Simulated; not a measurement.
## NiI2 (1T sheet): Hubbard U and Hund's J by constrained RPA

Wanted: the parameters of a Hubbard-Kanamori model for NiI2 (1T sheet).

Main program and level: unnamed code; non-magnetic PBE, then constrained RPA, plane waves, PAW.

## Step 1: Starting point

The cell holds 3 atoms: 1 Ni and 2 I. Cell: a = 3.858 Å, b = 3.858 Å, c = 30.653 Å, α = 90.0°, β = 90.0°, γ = 120.0°. Vacuum lies along c.

The structure was relaxed with PBE. The structure was generated from a model, not taken from a measurement. The runs that relaxed it are not among those shown. The program's search for lower electronic states was switched off, so nothing shows that the state found is the lowest. Spin-orbit coupling is left out unless a step names it. The default PAW set here is soft_2. Its files were made with PBE. The Coulomb interaction is cut off across the vacuum.

## Step 2: PBE bands and orbital weights

This step: DFT, PBE, plane waves, PAW.

The input, input.yaml:

```yaml
crystal:
  lattice:
    - [0.0, 2.72826226, 2.72826226]
    - [2.72826226, -2.72826226, 0.0]
    - [17.69777555, 17.69777555, -17.69777555]
  atoms:
    - { symbol: Ni, position: [0.0, 0.0, 0.3168766563] }
    - { symbol: I, position: [0.3333333333, 0.6666666667, 0.3661364787] }
    - { symbol: I, position: [0.6666666667, 0.3333333333, 0.2676168338] }
  periodic: [true, true, false]
kpoints:
  mp_grid: { grid: [6, 6, 1] }
  band_path:
    path:
      - [0.0, 0.0, 0.0]
      - [0.5, 0.0, 0.0]
      - [0.33333333, 0.33333333, 0.0]
      - [0.0, 0.0, 0.0]
    npoints: 10
hamiltonian:
  xc: pbe
scf:
  occupations: { method: gaussian, width: 0.08 }
  n_extra_bands: 19
  max_iter: 150
  lower_state_search: "off"
output:
  eigenvalues: true
  forces: true
  stress: true
  fatbands: true
  write_density: true
  write_potential: true
  elf: true
  volumetric_format: npy
```

Command:

```bash
> dft run input.yaml --threads 8 --pin off --max-ram 14745MiB --backend cpu --events-out ev --progress --plain --runs-dir out
```

Numbers of over 12 decimals in the logs are rounded to 6 here.

The log of the run:

```text
scf.n_extra_bands = 19 over 26 filled bands (N_el = 52.0): the run solves 45 bands
Engine: dft, aarch64-unknown-linux-gnu
Pseudopotentials: kind: paw
Pseudopotential: Ni, paw, valence charge 18, recommended cutoff 420 eV (normal), Ni.paw
Pseudopotential: I, paw, valence charge 17, recommended cutoff 420 eV (normal), I.paw
Functional definition: PBE
  parameter kappa = 0.804
  parameter beta = 0.066725
  exchange = pbe_x(kappa = kappa, mu = beta*pi^2/3)
  correlation = pbe_c(beta = beta)
Crystal: 3 atoms, lattice volume = 395.196 Å³
Basis set: ecut = 420 eV, 7795 PW (Γ), exchange–correlation on 54×54×432 points (8 copies of the dense FFT grid, shifted against one another)
Bands: 45, of which v1, the nominal top of the filled ones, is band 26 counted from 1 (25 counted from 0)
Symmetry: 12 space group operations
Space group: P-3m1 (ITA 164), of the structure as read, at distance tolerance 7.3e-5 Å
k-points: 7 of 36
Non-local potential: Ni, projectors of the file, l = 0: 3, l = 1: 2, l = 2: 3, l = 3: 1
Non-local potential: I, projectors of the file, l = 0: 2, l = 1: 2, l = 2: 2, l = 3: 2
PAW form: soft (Blöchl's): semilocal exchange-correlation on the pseudo side does not see the compensation charge
PAW one-centre angular grid: Ni, 590 points (default); XC on 64 Gauss nodes
PAW one-centre angular grid: I, 590 points (default); XC on 64 Gauss nodes
Initial density: superposition of atomic densities (neutral atoms: chi_scale 0, normalization atom), corrected by the library's trained network
Initial wavefunctions: pseudopotential atomic-orbital guess
Functional: x = pbe(κ = 0.804, μ = 0.219515), c = pbe(β = 0.066725)
SCF iter   1: F=—  HF=-20865.594123 eV  |F-HF|=—  |Δ(HF+E_count)|=         —  Δρ=1.26e-3  dr2=4.36e-3  ethr=1.77e-3  ⟨swp⟩=11.1  Hψ=2098  notcnv=0  defer=51
preconditioner: auto → LDOS  [insulator: Δε(μ)=0.092 eV  Ē_g=11.687 eV  σ=0.080 eV  W_gap=0.52  n_scr=48 (ndim 8)  ℏωp=9.2 eV  f_vac=0.772  D(μ)=3.60/eV (n_scr^D=12)  ε∞_Penn≈1.6  β→1.0]
SCF iter   2: F=—  HF=-20865.593361 eV  |F-HF|=—  |Δ(HF+E_count)|=   7.62e-4  Δρ=1.01e-3  dr2=5.54e-3  ethr=8.39e-6  ⟨swp⟩=4.0  Hψ=741  notcnv=0  defer=82
SCF iter   3: F=—  HF=-20865.592117 eV  |F-HF|=—  |Δ(HF+E_count)|=   1.24e-3  Δρ=5.74e-4  dr2=7.72e-4  ethr=8.39e-6  ⟨swp⟩=2.6  Hψ=484  notcnv=0  defer=82
SCF iter   4: F=—  HF=-20865.591904 eV  |F-HF|=—  |Δ(HF+E_count)|=   2.13e-4  Δρ=1.53e-4  dr2=4.93e-5  ethr=1.49e-6  ⟨swp⟩=3.0  Hψ=496  notcnv=0  defer=82
SCF iter   5: F=—  HF=-20865.592028 eV  |F-HF|=—  |Δ(HF+E_count)|=   1.24e-4  Δρ=3.17e-5  dr2=2.40e-6  ethr=9.48e-8  ⟨swp⟩=3.3  Hψ=488  notcnv=0  defer=82
SCF iter   6: F=—  HF=-20865.592029 eV  |F-HF|=—  |Δ(HF+E_count)|=   3.42e-7  Δρ=5.72e-6  dr2=2.23e-7  ethr=4.62e-9  ⟨swp⟩=3.0  Hψ=467  notcnv=0  defer=80
SCF iter   7: F=—  HF=-20865.592029 eV  |F-HF|=—  |Δ(HF+E_count)|=   2.47e-7  Δρ=1.15e-5  dr2=3.76e-7  ethr=1.92e-10  ⟨swp⟩=35.0  Hψ=3776  notcnv=0
SCF iter   8: F=—  HF=-20865.592029 eV  |F-HF|=—  |Δ(HF+E_count)|=   4.20e-8  Δρ=1.17e-5  dr2=3.70e-7  ethr=4.28e-10  ⟨swp⟩=1.0  Hψ=233  notcnv=0
iter 9 met the thresholds in force, and the SCF goes on: an eigenvalue changes by 13.21 meV, over its tolerance of 10.00 meV (output.eigenvalues, Limitations)
SCF iter   9: F=-20865.592029 eV  HF=-20865.592029 eV  |F-HF|=2.46e-7  |Δ(HF+E_count)|=   2.03e-7  Δρ=5.24e-6  dr2=7.65e-8  ethr=1.92e-10  ⟨swp⟩=17.6  Hψ=2369  notcnv=0
SCF iter  10: F=-20865.592029 eV  HF=-20865.592029 eV  |F-HF|=5.60e-8  |Δ(HF+E_count)|=   2.61e-7  Δρ=3.51e-7  dr2=9.49e-10  ethr=1.47e-10  ⟨swp⟩=16.9  Hψ=2270  notcnv=0
SCF 1 converged in 10 iterations: F = -20865.592029 eV  dr2 = 9.49e-10
  greatest PAW one-centre occupation: 1.001 electrons in one spin orbital (limit 2), on the Ni atom at site 0 (counted from 0), in its partial waves of l = 1
NSCF: frozen V_eff on 31 k-points
WARN: The input density's exchange-correlation potential varies sharply where the density is thin. Do not read a vacuum level from v_tot or v_xc, or from such a field of the output density. On a cell that repeats whose density bears no net charge and no dipole along the vacuum's axis use v_es (v_loc + v_h of the components); under efield.dipole_correction with no amplitude use v_es + v_field, which holds any external [...]
SCF converged after 10 iterations
an eigenvalue changed by more than its tolerance at an iteration that met the thresholds in force, so the SCF went on 1 time: the last check found none over its tolerance
Free energy (F): -20865.592029 eV
Harris-Foulkes:  -20865.592029 eV  (|F-HF|=5.60e-8)
Internal energy: -20865.580427 eV  (E = F + TS)
E sigma→0 (E₀):  -20865.586228 eV
Entropy (-TS):   -0.011602 eV (-3.867 meV/atom)
Fermi energy:    -4.874172 eV
--- Per-component energies (eV) ---
  E_band       = -1849.597756
  E_kinetic    = 659.707090
  E_local      = -124804.437650  (includes V_loc(G=0)·N_el)
  E_nonlocal   = 462.421785
  E_hartree    = 61783.052314
  E_xc         = -338.778510
  E_vxc        = -363.690653  (∫ρ·V_xc dr)
  E_paw        = -11268.508077  (= ΣΔE_a)
  E_vpaw       = -1369.697400  (= ΣTr[D̂ρ^β])
  E_aug_tail   = 0.000478  (compensation charges beyond the density's cutoff)
  E_ewald      = 52640.962142
  E_smearing   = -0.011602  (= −TS)
  E_closure    = 0.000000  (closes the sum)
  Σ components = -20865.592029   (vs F -20865.592029, Δ=0.00e0)
--- Forces (eV/Å), atoms counted from 1 ---
  atom   1  Ni     0.00000000     0.00000000    -0.00000000
  atom   2  I     -0.00008286    -0.00008286     0.00008286
  atom   3  I      0.00008286     0.00008286    -0.00008286
  max |Σ_I F_I| component: 2.32e-18 eV/Å
--- 2D stress c σ (N/m, compression-positive) ---
        0.015816      -0.007908       0.007908
       -0.007908       0.015816       0.007908
        0.007908       0.007908       0.015816
  P = ½ c Tr σ = 0.0237 N/m
--- Band table (eV; the first three rows and the last of 7) ---
  k-point 0: bands = [... 22 lower, -6.1592, -5.8510, -5.8510, -4.3072, -4.3072, -1.2399 (-1.2400°), -0.4803 (-0.4805°), -0.4370 (-0.4409°), ... 15 higher]
  k-point 1: bands = [... 22 lower, -6.3354, -5.8530, -5.8087, -5.0347, -4.4602, -0.5634 (-0.5637°), -0.2772 (-0.2777°), -0.1190 (-0.1209°), ... 15 higher]
  k-point 2: bands = [... 22 lower, -6.4041, -6.0280, -5.9630, -4.9525, -4.5526, -1.5537, 0.0472 (0.0472°), 0.4653 (0.4652°), ... 15 higher]
  k-point 6: bands = [... 22 lower, -6.2600, -6.0036, -6.0036, -5.0457, -5.0457, -1.0513, 1.0855, 1.0855, ... 15 higher]
  ° read free of the cell's end (the report's vacuum.weakly_bound_levels)
  °? not known for the slab's own: over its row's bound_up_to_ev there, or no deeper under its free states than its continued_xc_part_ev in size
```

Wall time 6 s (8 threads of Arm Neoverse V2, shared host); peak memory 1 GiB.

In the SCF lines HF is the Harris–Foulkes energy and dr2 the Hartree energy of the density residual, in eV; the loop may stop once dr2 is under the threshold and the program's other checks hold. Hψ counts applications of the Hamiltonian.

Electronic bands along the path, in eV, zero at the Fermi level:

```
  point  band 23  band 24  band 25  band 26  band 27  band 28  band 29  band 30
      Γ    -1.29    -0.98    -0.98     0.57     0.57     3.63     4.39     4.44
halfway    -1.50    -1.02    -1.02    -0.26     0.35     3.92     4.75     5.02
      M    -1.56    -1.29    -1.23     0.16     0.32     2.83     4.79     5.56
halfway    -1.39    -1.23    -1.16    -0.13     0.08     3.53     5.69     6.07
      K    -1.39    -1.13    -1.13    -0.17    -0.17     3.82     5.96     5.96
halfway    -1.40    -1.07    -1.01    -0.17     0.01     4.45     4.96     5.17
      Γ    -1.29    -0.98    -0.98     0.57     0.57     3.63     4.39     4.44
```

Of the projections kept (Ni 3d, I 5p), the largest for each band there; the rest of the weight can lie on other orbitals:

```
point     band 23     band 24     band 25     band 26     band 27    band 28    band 29     band 30
    Γ  Ni 3d 0.91   I 5p 0.98   I 5p 0.98   I 5p 0.57   I 5p 0.57  I 5p 0.09          -           -
    M  Ni 3d 0.93  Ni 3d 0.99  Ni 3d 0.95  Ni 3d 0.57   I 5p 0.52  I 5p 0.21  I 5p 0.01  Ni 3d 0.03
    K  Ni 3d 0.97  Ni 3d 0.91  Ni 3d 0.91  Ni 3d 0.59  Ni 3d 0.59  I 5p 0.25  I 5p 0.02   I 5p 0.02
    Γ  Ni 3d 0.91   I 5p 0.98   I 5p 0.98   I 5p 0.57   I 5p 0.57  I 5p 0.09          -           -
```

Valence density in the ca plane at fractional y = 0.000, with atoms of Ni within 0.2 Å of it. It is the smooth field of the valence electrons, not physical close to the nuclei.

Ten steps, logarithmic in the rise over the least value, from '0' (0 e/Å³) to '9' (47 e/Å³), each cell a mean:
```
00000000000000000000002687310000000000000000
00000000000000000000001243100000000000000000
00000000000000000000000011000000000000000000
00000000000000000001110000011100000000000000
00000000000000000001110000011100000000000000
00000000000000000001110000011100000000000000
00000000000000000000100000001000000000000000
00000000000000000000000121100000000000000000
00000000000000000000001465200000000000000000
00000000000000000000003798410000000000000000
```
Columns run along c (16.0 Å, from fractional 0.03 to 0.55 of the cell), rows up along a (3.9 Å). Atoms in or near the plane, at fractional coordinates: Ni at (0.32, 0.00).

Electrostatic potential energy in the ca plane at fractional y = 0.000, with atoms of Ni within 0.2 Å of it. With pseudopotentials it is smooth inside the atoms' cores, unlike the true potential.

Ten even steps from '0' (-27 eV) to '9' (0 eV), each cell a mean:
```
99999999999999999999972000179999999999999999
99999999999999999999986101588999999999999999
99999999999999999998888777888889999999999999
99999999999999999987678888876789999999999999
99999999999999999976567898865578999999999999
99999999999999999986567898865678999999999999
99999999999999999987778888877789999999999999
99999999999999999999887534788899999999999999
99999999999999999999984000379999999999999999
99999999999999999999971000169999999999999999
```
Columns run along c (16.0 Å, from fractional 0.03 to 0.55 of the cell; values clipped at the 3rd and 97th percentile), rows up along a (3.9 Å). Atoms in or near the plane, at fractional coordinates: Ni at (0.32, 0.00).

## Step 3: Constrained RPA: Ni eg, bands v1 to c1, 6×6×1 mesh, medium accuracy

Constrained RPA screens the interaction with every transition except those inside the target bands, which a later many-body model would treat itself.

This step: constrained RPA on PBE, plane waves, PAW.

input.yaml, the sections that differ from step 2:

```yaml
kpoints:
  mp_grid: { grid: [6, 6, 1] }
output:
  crpa:
    kmesh: [6, 6, 1]
    target_bands: [v1, c1]
    projections: [{ species: Ni, l: d, shell: 3, orbitals: [dz2, dx2-y2] }]
  local_orbitals:
    kmesh: [12, 12, 1]
    orbitals: [{ species: Ni, l: d, shell: 3, orbitals: [dz2, dx2-y2] }]
    window: { bands: [v1, c1] }
    seedname: lo
# crystal, hamiltonian, scf: as in step 2
```

The log of the run:

```text
[...]
Crystal: 3 atoms, lattice volume = 395.196 Å³
Basis set: ecut = 420 eV, 7795 PW (Γ)
Bands: 45, of which v1, the nominal top of the filled ones, is band 26 counted from 1 (25 counted from 0)
Symmetry: 12 space group operations
[...]
k-points: 7 of 36
[...]
SCF iter   1: F=—  HF=-20865.594861 eV  |F-HF|=—  |Δ(HF+E_count)|=         —  Δρ=1.25e-3  dr2=4.34e-3  ethr=1.77e-3  ⟨swp⟩=11.1  Hψ=2090  notcnv=0  defer=52
[...]
SCF iter   9: F=-20865.592030 eV  HF=-20865.592030 eV  |F-HF|=3.35e-7  |Δ(HF+E_count)|=   2.06e-7  Δρ=3.53e-6  dr2=4.60e-8  ethr=1.92e-10  ⟨swp⟩=7.0  Hψ=1117  notcnv=0
SCF 1 converged in 9 iterations: F = -20865.592030 eV  dr2 = 4.60e-8
[...]
NSCF: frozen V_eff on 22 k-points
[...]
cRPA screening: q 1/36
cRPA screening: q 2/36
cRPA screening: q 8/36 (q-point 3)
cRPA screening: q 14/36 (q-point 4)
cRPA screening: q 17/36 (q-point 8)
cRPA screening: q 23/36 (q-point 9)
cRPA screening: q 35/36 (q-point 15)
SCF converged after 9 iterations
Free energy (F): -20865.592030 eV
[...]
Internal energy: -20865.580429 eV  (E = F + TS)
E sigma→0 (E₀):  -20865.586230 eV
Entropy (-TS):   -0.011602 eV (-3.867 meV/atom)
Fermi energy:    -4.874219 eV
[...]
--- Band table (eV; the first three rows and the last of 7) ---
  k-point 0: bands = [... 22 lower, -6.1593, -5.8510, -5.8510, -4.3072, -4.3072, -1.2388, -0.4802, -0.4359, ... 15 higher]
  k-point 1: bands = [... 22 lower, -6.3355, -5.8530, -5.8088, -5.0348, -4.4602, -0.5620, -0.2764, -0.1180, ... 15 higher]
  k-point 2: bands = [... 22 lower, -6.4042, -6.0281, -5.9631, -4.9525, -4.5526, -1.5536, 0.0477, 0.4662, ... 15 higher]
  k-point 6: bands = [... 22 lower, -6.2601, -6.0037, -6.0037, -5.0458, -5.0458, -1.0513, 1.0856, 1.0856, ... 15 higher]
  the weakly bound empty levels are not read free of the cell's end (no_gap_told)
--- cRPA (band scheme, projected local orbitals): target bands 26..27 (1-based), 2 Wannier function(s), 6×6×1 mesh, 54 bands' worth read of 59 solved, ecut_chi 136.0 eV, v(q+G=0) probe_charge, pair densities all_electron ---
  χ-basis size per q: N_G = 1394..1463
  window electrons = 2.0000, filled by tetrahedron_uncorrected; constrained ε̄⁻¹(q = 0, 0) head = 0.568592; min gauge Gram eig = 0.3658
  Kanamori averages over each shell's own Wannier functions (sites counted from 0, functions from 1):
    Site 0, 3D, 2 of 5 d orbitals (Wannier functions 1, 2; wannier90's mr 1, 4):
      screened: U = 2.2421 eV, U' = 1.6783 eV, J = 0.2819 eV
      screened, to within: U = 4.8e-3 eV, U' = 4.8e-3 eV, J = 5.0e-4 eV
      bare: V = 11.5906 eV, V' = 10.6496 eV, J = 0.4705 eV
  Hermiticity witness max|P − P†| over intra, direct and exchange elements: 1.07e-14 eV (screened), 6.47e-18 eV (bare)
  Reality witness max|Im| over intra, direct and exchange elements: 6.62e-15 eV (screened), 3.18e-17 eV (bare)
```

It took 2.6 min on 8 threads; peak memory 3.2 GiB.

This step gave:

* U: 2.242 eV
* U prime (inter-orbital): 1.678 eV
* J: 0.2819 eV
* bare V: 11.59 eV
* bare J: 0.4705 eV
* stated bound on U: 0.004799 eV
* U over bare V: 0.1934
* electrons in the window: 2.000
* head of the constrained inverse dielectric matrix: 0.5686
* least eigenvalue of the projection's overlap: 0.3658
* target functions: 2
* bands in the sums: 54
* r.m.s. miss of the model bands: 5.61e-4 eV
* width of the target bands: 0.9087 eV
* weight of the projected orbitals in the window: 0.5233

On the Ni eg shell, screening brings the on-site interaction from 11.6 eV down to U = 2.24 eV.

Kanamori averages over each shell's functions. Crpa shells, by row:

```
site  element  shell  orbitals  U (eV)  U' (eV)  J (eV)  bare V (eV)  bare V' (eV)  bare J (eV)  bound on U (eV)
   1       Ni     3D         2   2.242    1.678  0.2819        11.59         10.65       0.4705         0.004799
```

Density-density elements U_iijj, eV. U matrix, by row:

```
   orbital  Ni1 dz2  Ni1 dx2-y2
   Ni1 dz2    2.242       1.678
Ni1 dx2-y2    1.678       2.242
```

Exchange elements U_ijji, eV. J matrix, by row:

```
   orbital  Ni1 dz2  Ni1 dx2-y2
   Ni1 dz2        -       0.282
Ni1 dx2-y2    0.282           -
```

Projected local orbitals of the target window. The electronic bands at the labelled points (eV, zero at the Fermi level; # counts the bands kept):

```
  point     #1     #2
      Γ   0.57   0.57
halfway  -0.26   0.35
      M   0.16   0.32
halfway  -0.13   0.08
      K  -0.17  -0.17
halfway  -0.17   0.01
      Γ   0.57   0.57
```

The same for Kohn-Sham, solved directly:

```
point     #1     #2
    Γ   0.57   0.57
    M   0.16   0.32
    K  -0.17  -0.17
    Γ   0.57   0.57
```

The first set of electronic bands as a text plot (rows in eV):

```
    0.5 |***                                                 ****
    0.5 |   **
    0.5 | **
    0.4 |     **                                           *****
    0.4 |       **
    0.4 |         **
    0.3 |           **********
    0.3 |                     *
    0.2 |                                                **
    0.2 |   **                 *
    0.2 |                   ***
    0.1 |                 **   ****            ***         **
    0.1 |                       ** *              **
    0.1 |               **          *        **
    0.0 |                                           *****
    0.0 |             **          *  *
   -0.1 |                             **   **         *****
   -0.1 |     **                        *
   -0.1 |                          *
   -0.2 |           **                   **         **
   -0.2 |                           *   *
   -0.2 |       ****                 ***
   -0.3 |                                  **     **
   -0.3 |                                    *****
         Γ                   M           K                      Γ
```

Onsite levels, by row:

```
   orbital  level less Fermi level (eV)
   Ni1 dz2                       0.0436
Ni1 dx2-y2                       0.0436
```

Largest distinct elements between sites. Hoppings, by row:

```
      from          to     cell  distance (Å)   t (eV)
Ni1 dx2-y2  Ni1 dx2-y2    0 2 0         7.717   0.1102
   Ni1 dz2     Ni1 dz2  -2 -2 0         7.717   0.0776
   Ni1 dz2  Ni1 dx2-y2    2 2 0         7.717  -0.0564
Ni1 dx2-y2  Ni1 dx2-y2    0 1 0         3.858   0.0341
   Ni1 dz2     Ni1 dz2    1 1 0         3.858   0.0322
Ni1 dx2-y2  Ni1 dx2-y2    1 0 0         3.858   0.0282
   Ni1 dz2     Ni1 dz2    0 1 0         3.858   0.0262
Ni1 dx2-y2  Ni1 dx2-y2   0 -3 0         11.57   0.0255
   Ni1 dz2     Ni1 dz2    0 2 0         7.717    -0.02
   Ni1 dz2     Ni1 dz2    3 0 0         11.57   0.0179
Ni1 dx2-y2     Ni1 dz2  -3 -3 0         11.57  -0.0132
Ni1 dx2-y2  Ni1 dx2-y2   -2 0 0         7.717   0.0125
```

(Part 1 of 2 ends here.)

[Paths, hosts, dates, memory and timing lines, banners, echoed tables and standing remarks are left out of the program output.]

[Logs are printed without paths, hosts, clocks, repeated set-up lines and the standing remarks that a program may print on its own settings, such as how far it seeks lower states.]

[Runs of the session that timed out or met a known fault of the program may be left out.]

[Hosts, paths, dates, database ids (printed as entryN), source tags and the programs' standing remarks are cut or masked in the printed files.]
